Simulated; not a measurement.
Computed results, one entry a study.

```
Zr2CO2 MXene bilayer (AA) in a perpendicular field
1.0
     3.31308    0.00000    0.00000
    -1.65654    2.86921    0.00000
     0.00000    0.00000   28.43192
O Zr C
4 4 2
Direct
  0.33333 0.66667 0.31655
  0.66667 0.33333 0.47288
  0.33333 0.66667 0.52712
  0.66667 0.33333 0.68345
  0.66667 0.33333 0.34714
  0.33333 0.66667 0.44387
  0.66667 0.33333 0.55613
  0.33333 0.66667 0.65286
  0.00000 0.00000 0.39547
  0.00000 0.00000 0.60453
# method: plane-wave DFT, LDA, built-in PAW (and 2 further levels or steps)
# program: unnamed code
# settings of one run: cutoff 420 eV, 18×18×1 k-mesh, smearing width 0.02585 eV, 2 layers, stack Zr2CO2 MXene bilayer (AA), PAW set soft 2
# cost: 11 runs, 7.4 min in all on 4 threads of AMD EPYC 9R14 (Zen 4), shared host (the runs of this entry)
# notes: The program’s warnings: xc potential rough in thin density. Semilocal functionals give gaps that are too small, and excitons are not included. The field series itself is without spin-orbit coupling. The MXene’s terminations sit over the metal atoms of its far layer; the site over carbon or nitrogen, which some compounds prefer, was not run.
# gap without field: 0.814 eV
# ionisation energy, upper face: 5.46 eV
# electron affinity, upper face: 4.64 eV
# equivalent conductor thickness, atoms held: 10.8 Å
```

[Logs are printed without paths, hosts, clocks, repeated set-up lines and the standing remarks that a program may print on its own settings, such as how far it seeks lower states.]

[Hosts, paths, dates, database ids (printed as entryN), source tags and the programs' standing remarks are cut or masked in the printed files.]

[Maps of the electrostatic potential energy from the program leave out the sawtooth potential of an applied field or a dipole correction, so their vacuum need not be flat; planar profiles and work functions include it.]
